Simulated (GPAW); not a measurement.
# Ti2CS2 MXene monolayer: work function by functional and basis

Aim: the work function of both faces of Ti2CS2 MXene monolayer, and its spread over functionals and bases.

Calculated with GPAW 26.7.0; GPAW, PAW setups; layer in a repeated cell with vacuum, relaxation of atoms and in-plane cell, in the first sound run; inputs show where later runs differ.

### Step 1. The starting structure

The cell holds 5 atoms: 2 S, 2 Ti and 1 C. Its edges and angles: a = 3.100 Å, b = 3.100 Å, c = 19.909 Å, α = 90.0°, β = 90.0°, γ = 120.0°. Vacuum lies along c.

### Step 2. Relaxing the atoms

Forces are removed first; all later runs use this geometry.

The input, run.py:

```python
import json
import numpy as np
from ase import Atoms
from ase.filters import FrechetCellFilter
from ase.optimize import BFGS
from gpaw import GPAW, PW

slab = Atoms(
    ['S', 'Ti', 'C', 'Ti', 'S'],
    positions=[
        [-0.00000, 1.78992, 7.00000],
        [1.55012, 0.89496, 8.73097],
        [0.00000, 0.00000, 9.95425],
        [-0.00000, 1.78992, 11.17752],
        [1.55012, 0.89496, 12.90849]],
    cell=[[3.10024, 0.0, 0.0], [-1.55012, 2.68489, 0.0], [0.0, 0.0, 19.9085]],
    pbc=[True, True, True])

slab.calc = GPAW(mode=PW(600), xc='PBE', kpts={'size': (12, 12, 1), 'gamma': True},
                 occupations={'name': 'fermi-dirac', 'width': 0.05}, nbands='160%',
                 convergence={'density': 1e-05}, maxiter=200,
                 symmetry={'tolerance': 1e-3}, txt='slab.txt')
result = {}
# The in-plane cell is free; stress needs a cell that repeats along all three vectors
path = []
opt = BFGS(FrechetCellFilter(slab, mask=[1, 1, 0, 0, 0, 1]), maxstep=0.2)
opt.attach(lambda: path.append((slab.get_potential_energy(), slab.positions.tolist(), slab.get_forces().tolist())))
result['relaxed'] = bool(opt.run(fmax=0.02, steps=45))
result['path'] = path
result['cell'] = slab.cell.tolist()
print('in-plane lattice', slab.cell.cellpar().round(4)[[0, 1, 5]])
energy = slab.get_potential_energy()
fermi = slab.calc.get_fermi_level()
v = slab.calc.get_electrostatic_potential().mean((0, 1)) - fermi
n = slab.calc.get_pseudo_density().mean((0, 1))
L = slab.cell[2, 2]
z = np.arange(len(v)) * L / len(v)
low, high = slab.positions[:, 2].min(), slab.positions[:, 2].max()
below, above = np.interp([low - 4.8, high + 4.8], z, v)
slopes = [np.interp(x, z, np.gradient(v, z)) for x in (low - 4.8, high + 4.8)]
eps = np.array([[slab.calc.get_eigenvalues(k, s) for k in range(len(slab.calc.get_ibz_k_points()))]
                for s in range(slab.calc.get_number_of_spins())]) - fermi
top, bottom = eps[eps < 0].max(), eps[eps > 0].min()
dipole = slab.get_dipole_moment()[2]
print(f'energy {energy:.4f} eV, Fermi level {fermi:.4f} eV, dipole {dipole:.5f} e A')
print(f'potential 4.8 A off the faces, from the Fermi level: lower {below:.4f} eV, upper {above:.4f} eV')
print(f'slope of the potential there: lower {slopes[0]:.5f}, upper {slopes[1]:.5f} eV/A')
print(f'nearest levels on the mesh: {top:.4f} and {bottom:.4f} eV')
print('magnetic moment', round(slab.get_magnetic_moment(), 3))
result.update(energy=energy, fermi=fermi, dipole=dipole, below=below, above=above, slopes=slopes, edges=[top, bottom],
              z=z.tolist(), v=v.tolist(), n=n.tolist(), positions=slab.positions.tolist(),
              forces=slab.get_forces(apply_constraint=False).tolist(), moments=slab.get_magnetic_moments().tolist())
json.dump(result, open('result.json', 'w'))
```

Run with:

```bash
OMP_NUM_THREADS=1 OPENBLAS_NUM_THREADS=1 python run.py
```

The log of the run:

```text
Step          Energy          fmax
BFGS:    0      -35.637486        1.356703
BFGS:    1      -35.717695        1.119442
BFGS:    2      -35.833808        0.778742
BFGS:    3      -35.856092        0.637998
BFGS:    4      -35.974450        0.130411
BFGS:    5      -35.976236        0.056143
BFGS:    6      -35.976674        0.046536
BFGS:    7      -35.977394        0.040041
BFGS:    8      -35.977763        0.018902
in-plane lattice [  3.1973   3.1973 120.    ]
energy -35.9748 eV, Fermi level -0.5057 eV, dipole -0.00012 e A
potential 4.8 A off the faces, from the Fermi level: lower 6.1590 eV, upper 6.1596 eV
slope of the potential there: lower -0.00015, upper -0.00011 eV/A
nearest levels on the mesh: -0.0895 and 0.1144 eV
magnetic moment 0.0
```

Run time: 12 min. Hardware: 1 thread of Arm Neoverse V1, shared host; peak memory 0.4 GiB.

Numbers from this step:

- dipole along the normal: -1.23e-4 e·Å
- levels nearest the Fermi level on the mesh: -0.08955, 0.1144 eV from the Fermi level

The electrostatic potential energy of an electron (without an applied field's), less the Fermi level, planar mean oscillates, so the rows of the table below give means over windows of 1.49 Å about each position, cut where the curve ends. Its maxima inside the range that stand out by 2 % of the span (Å: eV): 8.0: -4.35, 9.5: -5.63, 10.5: -5.63, 11.9: -4.35. Its minima: 7.2: -17.9, 8.7: -16.1, 10.0: -10.4, 11.2: -16.1, 12.7: -17.9.

Table of electrostatic potential energy of an electron (without an applied field's), less the Fermi level, planar mean by z; means over each step:

z (Å), electrostatic potential energy of an electron (without an applied field's), less the Fermi level, planar mean (eV) and a bar from the least value:
```
     0.74        6.2 ##############################
     2.23        6.2 ##############################
     3.72        6.2 ##############################
     5.21        5.9 ##############################
     6.70       -5.5 #########
     8.19       -9.8 #
     9.68       -8.2 ####
    11.17      -10.5 
    12.66       -9.3 ##
    14.15        5.0 ############################
    15.64        6.1 ##############################
    17.13        6.2 ##############################
    18.62        6.2 ##############################
```

Table of pseudo valence density, planar mean by z:

```
z (Å)  pseudo valence density, planar mean (e/Å³)
    4                                      1.1e-4
    5                                     0.00262
    6                                      0.0659
    7                                       0.405
    8                                       0.446
    9                                        1.07
   10                                       0.496
   11                                        1.21
   12                                       0.434
   13                                       0.406
   14                                      0.0500
   15                                     0.00199
   16                                      8.5e-5
```

The relaxation lowered the energy of the cell by 0.346 eV (energies extrapolated to zero smearing; the optimiser's log prints free energies). The largest force left on a free atom is 0.019 eV/Å.

### Step 3. The slab's potential

With the geometry fixed, the planar mean of the potential gives the vacuum level on each side.

This step: GPAW, PAW setups; slab in vacuum (GPAW 26.7.0).

The cell differs from the one that the last finished run ended in (c 19.909 → 19.525 Å).

Edit run.py of step 2 so:

```diff
@@ -3,4 +3,2 @@
 from ase import Atoms
-from ase.filters import FrechetCellFilter
-from ase.optimize import BFGS
 from gpaw import GPAW, PW
@@ -10,23 +8,16 @@
     positions=[
-        [-0.00000, 1.78992, 7.00000],
-        [1.55012, 0.89496, 8.73097],
-        [0.00000, 0.00000, 9.95425],
-        [-0.00000, 1.78992, 11.17752],
-        [1.55012, 0.89496, 12.90849]],
-    cell=[[3.10024, 0.0, 0.0], [-1.55012, 2.68489, 0.0], [0.0, 0.0, 19.9085]],
-    pbc=[True, True, True])
+        [-0.00000, 1.84597, 7.00000],
+        [1.59866, 0.92298, 8.54444],
+        [0.00000, 0.00000, 9.76272],
+        [-0.00000, 1.84597, 10.98098],
+        [1.59866, 0.92298, 12.52542]],
+    cell=[[3.19732, -0.0, 0.0], [-1.59866, 2.76896, 0.0], [0.0, 0.0, 19.5254]],
+    pbc=[True, True, False])
 
-slab.calc = GPAW(mode=PW(600), xc='PBE', kpts={'size': (12, 12, 1), 'gamma': True},
+slab.calc = GPAW(mode=PW(500), xc='PBE', kpts={'size': (12, 12, 1), 'gamma': True},
                  occupations={'name': 'fermi-dirac', 'width': 0.05}, nbands='160%',
                  convergence={'density': 1e-05}, maxiter=200,
+                 poissonsolver={'dipolelayer': 'xy'},
                  symmetry={'tolerance': 1e-3}, txt='slab.txt')
 result = {}
-# The in-plane cell is free; stress needs a cell that repeats along all three vectors
-path = []
-opt = BFGS(FrechetCellFilter(slab, mask=[1, 1, 0, 0, 0, 1]), maxstep=0.2)
-opt.attach(lambda: path.append((slab.get_potential_energy(), slab.positions.tolist(), slab.get_forces().tolist())))
-result['relaxed'] = bool(opt.run(fmax=0.02, steps=45))
-result['path'] = path
-result['cell'] = slab.cell.tolist()
-print('in-plane lattice', slab.cell.cellpar().round(4)[[0, 1, 5]])
 energy = slab.get_potential_energy()
```

The log of the run:

```text
energy -35.9198 eV, Fermi level -0.3950 eV, dipole 0.00034 e A
potential 4.8 A off the faces, from the Fermi level: lower 6.1633 eV, upper 6.1565 eV
slope of the potential there: lower -0.00004, upper 0.00004 eV/A
nearest levels on the mesh: -0.0895 and 0.1143 eV
magnetic moment 0.0
```

Elapsed: 89 s, on 1 thread; peak memory 0.25 GiB.

Numbers from this step:

```
dipole along the normal                    : 3.45e-4 e·Å
levels nearest the Fermi level on the mesh : -0.08952, 0.1143 eV from the Fermi level
upper work function                        : 6.156 eV
lower work function                        : 6.163 eV
```

The electrostatic potential energy of an electron (without an applied field's), less the Fermi level, planar mean oscillates, so the rows of the table below give means over windows of 1.58 Å about each position, cut where the curve ends. Its maxima inside the range that stand out by 2 % of the span (Å: eV): 7.7: -4.31, 9.3: -5.59, 10.2: -5.60, 11.8: -4.31. Its minima: 7.0: -17.8, 8.6: -16.1, 9.8: -10.4, 11.0: -16.1, 12.6: -17.8.

The electrostatic potential energy of an electron (without an applied field's), less the Fermi level, planar mean by z; means over each step:

```
z (Å)  electrostatic potential energy of an electron (without an applied field's), less the Fermi level, planar mean (eV)
 0.79                                                                                                                6.16
 2.37                                                                                                                6.16
 3.95                                                                                                                6.16
 5.53                                                                                                                5.01
 7.11                                                                                                               -9.09
 8.69                                                                                                               -10.3
10.27                                                                                                               -9.77
11.85                                                                                                               -10.3
13.43                                                                                                               0.271
15.01                                                                                                                6.11
16.59                                                                                                                6.16
18.17                                                                                                                6.16
```

Table of pseudo valence density, planar mean by z:

```
z (Å)  pseudo valence density, planar mean (e/Å³)
 0.00                                           0
 0.56                                           0
 1.12                                           0
 1.49                                           0
 2.05                                           0
 2.60                                      2.7e-6
 3.16                                      1.5e-5
 3.72                                      8.3e-5
 4.09                                      2.7e-4
 4.65                                     0.00155
 5.21                                     0.00931
 5.76                                      0.0564
 6.32                                       0.263
 6.88                                       0.391
 7.25                                       0.473
 7.81                                       0.438
 8.37                                        1.21
 8.93                                       0.839
 9.48                                       0.487
 9.86                                       0.496
10.41                                       0.584
10.97                                        1.39
11.53                                       0.557
12.09                                       0.475
12.46                                       0.406
13.02                                       0.361
13.57                                      0.0998
14.13                                      0.0170
14.69                                     0.00280
15.25                                      4.7e-4
15.62                                      1.5e-4
16.18                                      2.6e-5
16.74                                      4.8e-6
17.29                                           0
17.85                                           0
18.22                                           0
18.78                                           0
19.34                                           0
```

The potential is flat to 4.4e-5 eV/Å where it is read, so the vacuum is wide enough.

### Step 4. Self-consistent run: xc = "revPBE"

The same geometry under revPBE, to see how far the functional moves the levels against the vacuum.

Edit run.py of step 3 so:

```diff
@@ -16,3 +16,3 @@
 
-slab.calc = GPAW(mode=PW(500), xc='PBE', kpts={'size': (12, 12, 1), 'gamma': True},
+slab.calc = GPAW(mode=PW(500), xc='revPBE', kpts={'size': (12, 12, 1), 'gamma': True},
                  occupations={'name': 'fermi-dirac', 'width': 0.05}, nbands='160%',
```

The log of the run:

```text
energy -34.2754 eV, Fermi level -0.3108 eV, dipole 0.00034 e A
potential 4.8 A off the faces, from the Fermi level: lower 6.0716 eV, upper 6.0648 eV
slope of the potential there: lower -0.00005, upper 0.00005 eV/A
nearest levels on the mesh: -0.0914 and 0.1118 eV
magnetic moment 0.0
```

It took 89 s on 1 thread; peak memory 0.24 GiB.

This step gave:

```
levels nearest the Fermi level on the mesh : -0.09137, 0.1118 eV from the Fermi level
upper work function                        : 6.065 eV
lower work function                        : 6.072 eV
```

The electrostatic potential energy of an electron (without an applied field's), less the Fermi level, planar mean oscillates, so the rows of the table below give means over windows of 1.58 Å about each position, cut where the curve ends. Its maxima inside the range that stand out by 2 % of the span (Å: eV): 7.7: -4.38, 9.3: -5.68, 10.2: -5.68, 11.8: -4.38. Its minima: 7.0: -17.8, 8.6: -16.2, 9.8: -10.5, 11.0: -16.2, 12.6: -17.8.

Table of electrostatic potential energy of an electron (without an applied field's), less the Fermi level, planar mean by z; means over each step:

```
z (Å)  electrostatic potential energy of an electron (without an applied field's), less the Fermi level, planar mean (eV)
 0.79                                                                                                                6.07
 2.37                                                                                                                6.07
 3.95                                                                                                                6.06
 5.53                                                                                                                4.93
 7.11                                                                                                               -9.16
 8.69                                                                                                               -10.4
10.27                                                                                                               -9.86
11.85                                                                                                               -10.4
13.43                                                                                                               0.202
15.01                                                                                                                6.02
16.59                                                                                                                6.06
18.17                                                                                                                6.06
```

Table of pseudo valence density, planar mean by z:

z (Å), pseudo valence density, planar mean (e/Å³) and a bar from the least value:
```
     0.00       0.00 
     0.56       0.00 
     1.12       0.00 
     1.49       0.00 
     2.05       0.00 
     2.60       0.00 
     3.16       0.00 
     3.72       0.00 
     4.09       0.00 
     4.65       0.00 
     5.21       0.01 
     5.76       0.06 #
     6.32       0.26 ######
     6.88       0.39 ########
     7.25       0.47 ##########
     7.81       0.44 #########
     8.37       1.21 ##########################
     8.93       0.84 ##################
     9.48       0.49 ###########
     9.86       0.50 ###########
    10.41       0.58 #############
    10.97       1.39 ##############################
    11.53       0.56 ############
    12.09       0.48 ##########
    12.46       0.41 #########
    13.02       0.36 ########
    13.57       0.10 ##
    14.13       0.02 
    14.69       0.00 
    15.25       0.00 
    15.62       0.00 
    16.18       0.00 
    16.74       0.00 
    17.29       0.00 
    17.85       0.00 
    18.22       0.00 
    18.78       0.00 
    19.34       0.00
```

Force by atom:

```
atom  x (eV/Å)  y (eV/Å)  z (eV/Å)   size
  S1     0.000     0.000    -0.164  0.164
 Ti2     0.000     0.000    -0.017  0.017
  C3     0.000     0.000     0.000  0.000
 Ti4     0.000     0.000     0.017  0.017
  S5     0.000     0.000     0.164  0.164
```

The upper face's work function is 6.065 eV, against 6.156 eV in the first plane-wave PBE run at this geometry.

### Step 5. OptPBE vdW: xc = "optPBE-vdW"

The same geometry under optPBE-vdW, to see how far the functional moves the levels against the vacuum (the van der Waals functionals take revPBE setups).

Edit run.py of step 4 so:

```diff
@@ -16,3 +16,3 @@
 
-slab.calc = GPAW(mode=PW(500), xc='revPBE', kpts={'size': (12, 12, 1), 'gamma': True},
+slab.calc = GPAW(mode=PW(500), xc='optPBE-vdW', kpts={'size': (12, 12, 1), 'gamma': True},
                  occupations={'name': 'fermi-dirac', 'width': 0.05}, nbands='160%',
```

The log of the run:

```text
energy -63.6078 eV, Fermi level -0.5424 eV, dipole 0.00034 e A
potential 4.8 A off the faces, from the Fermi level: lower 6.3836 eV, upper 6.3768 eV
slope of the potential there: lower -0.00006, upper 0.00007 eV/A
nearest levels on the mesh: -0.0970 and 0.1066 eV
magnetic moment 0.0
```

It took 1.8 min on 1 thread; peak memory 0.42 GiB.

This step gave:

| Item | Value |
| --- | --- |
| levels nearest the Fermi level on the mesh | -0.09698, 0.1066 eV from the Fermi level |
| upper work function | 6.377 eV |
| lower work function | 6.384 eV |

The upper face's work function is 6.377 eV, against 6.156 eV in the first plane-wave PBE run at this geometry.

[end of part 1 of 2]

[Logs are printed without paths, hosts, clocks, repeated set-up lines and the standing remarks that a program may print on its own settings, such as how far it seeks lower states.]

[Hosts, paths, dates, database ids (printed as entryN), source tags and the programs' standing remarks are cut or masked in the printed files.]
